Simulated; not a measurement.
## 3-layer 1T-PtSe2 (AB) in a perpendicular field

The cell holds 9 atoms: 6 Se and 3 Pt. Cell: a = 3.709 Å, b = 3.709 Å, c = 32.362 Å, α = 90.0°, β = 90.0°, γ = 120.0°. Regions: layer 1: 1T-PtSe2, 3 atoms (2 Se and 1 Pt); layer 2: 1T-PtSe2, 3 atoms (2 Se and 1 Pt); layer 3: 1T-PtSe2, 3 atoms (2 Se and 1 Pt). Vacuum lies along c.

```
method                                     : plane-wave DFT, PBE-D3(BJ), built-in PAW (and 1 further level or step)
program                                    : unnamed code
settings of one run                        : cutoff 420 eV, 12×12×1 k-mesh, smearing width 0.02585 eV, 3 layers, stack 3-layer 1T-PtSe2 (AB), PAW set soft 2
cost                                       : 12 runs, 18 min in all on 4 threads of Arm Neoverse V1, shared host (the runs of this entry)
notes                                      : The program’s warnings: xc potential rough in thin density. Semilocal functionals give gaps that are too small, and excitons are not included. Spin-orbit coupling is left out, which matters for the bands of elements this heavy.
gap without field                          : 0.538 eV
ionisation energy, upper face              : 5.09 eV
electron affinity, upper face              : 4.55 eV
equivalent conductor thickness, atoms held : 15.5 Å
```

The induced dipole equals that of a perfect conductor 15.52 Å thick, while the outer atoms lie 14.36 Å apart; an out-of-plane ε follows only once a thickness t is chosen, by 1 − 1/ε = 15.52 Å / t. The gap goes from 0.54 eV to 0.37 eV at -0.4 V/Å.

[Logs are printed without paths, hosts, clocks, repeated set-up lines and the standing remarks that a program may print on its own settings, such as how far it seeks lower states.]

[Hosts, paths, dates, database ids (printed as entryN), source tags and the programs' standing remarks are cut or masked in the printed files.]

[Maps of the electrostatic potential energy from the program leave out the sawtooth potential of an applied field or a dipole correction, so their vacuum need not be flat; planar profiles and work functions include it.]
